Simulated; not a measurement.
# 1T-NiI2 under honeycomb ZnS, AC: dipole of the cell against applied field, fitted and tested on a withheld row

System: 1T-NiI2 under honeycomb ZnS, AC, 2 I, 1 Ni, 1 S and 1 Zn in the cell. Cell as run: a = 3.884, b = 3.884, c = 25.090 Å, angles 90.0, 90.0, 120.0°, 5 atoms. From the study “Stack of 1T-NiI2 under honeycomb ZnS, shifted by two thirds of the diagonal in a perpendicular field”.

Method: plane-wave DFT, PBE+U-D4, built-in PAW; response to a field along the normal, atoms held. The program's warnings: stability check not made and xc potential rough in thin density. Semilocal functionals give gaps that are too small, and excitons are not included. Spin-orbit coupling is left out, which matters for the bands of elements this heavy.

Results; the value marked ? is withheld:

```
applied field (V/Å)  dipole of the cell (e·Å)
              -0.05                   -0.0352
                  0                         ?
               0.05                    0.0231
                0.1                    0.0523
                0.2                    0.1109
                0.3                    0.1699
```

Q: What dipole of the cell should the row at applied field = 0 V/Å hold? Fit a suitable law to the other rows.

**Law.** In a weak field the induced dipole is proportional to the field, so the points should lie on a straight line whose intercept is the permanent dipole. In symbols, p = c0 + c1 F, with dipole of the cell in e·Å.

**Fit.** Least squares on 5 rows: the means are 0.12 for F and 0.0642 for the value; the sums about the means are Sxx = 0.073 and Sxy = 0.042775. So c1 = Sxy/Sxx = 0.585959 and c0 = 0.0642 − c1 × 0.12 = -0.0061151.

```
applied field (V/Å)  computed       fit  computed − fit
              -0.05   -0.0352  -0.03541         0.00021
               0.05    0.0231   0.02318        -0.00008
                0.1    0.0523   0.05248        -0.00018
                0.2    0.1109   0.11108        -0.00018
                0.3    0.1699   0.16967         0.00023
```

The slope, 0.586 e Å²/V, is the response of the cell; times 14.40 eV Å it is a polarisability volume α of 8.44 Å³. Over the cell's area of 13.07 Å², 4πα/A = 8.11 Å, which in a slab model is d (1 − 1/ε).

**Prediction.** At applied field = 0 V/Å the law predicts -0.00612 e·Å. The computed value is -0.0061 e·Å, within one unit of its last digit of the prediction. The row lies between fitted rows, so this is an interpolation. The miss is of the size of the rounding of the printed values.

Measured cost of this study's runs, whether or not they are used above (PBE+U-D4, spin-polarised, ZnNiSI2, 5 atoms, k-mesh 12×12×1, cutoff 420 eV), all on 4 threads of Arm Neoverse V1, shared host:

| run | runs | wall time |
| --- | --- | --- |
| SCF, bands and DOS | 2 | 59 to 66 s each |
| SCF and bands | 4 | 49 to 52 s each |

[Logs are printed without paths, hosts, clocks, repeated set-up lines and the standing remarks that a program may print on its own settings, such as how far it seeks lower states.]

[Hosts, paths, dates, database ids (printed as entryN), source tags and the programs' standing remarks are cut or masked in the printed files.]

[Maps of the electrostatic potential energy from the program leave out the sawtooth potential of an applied field or a dipole correction, so their vacuum need not be flat; planar profiles and work functions include it.]
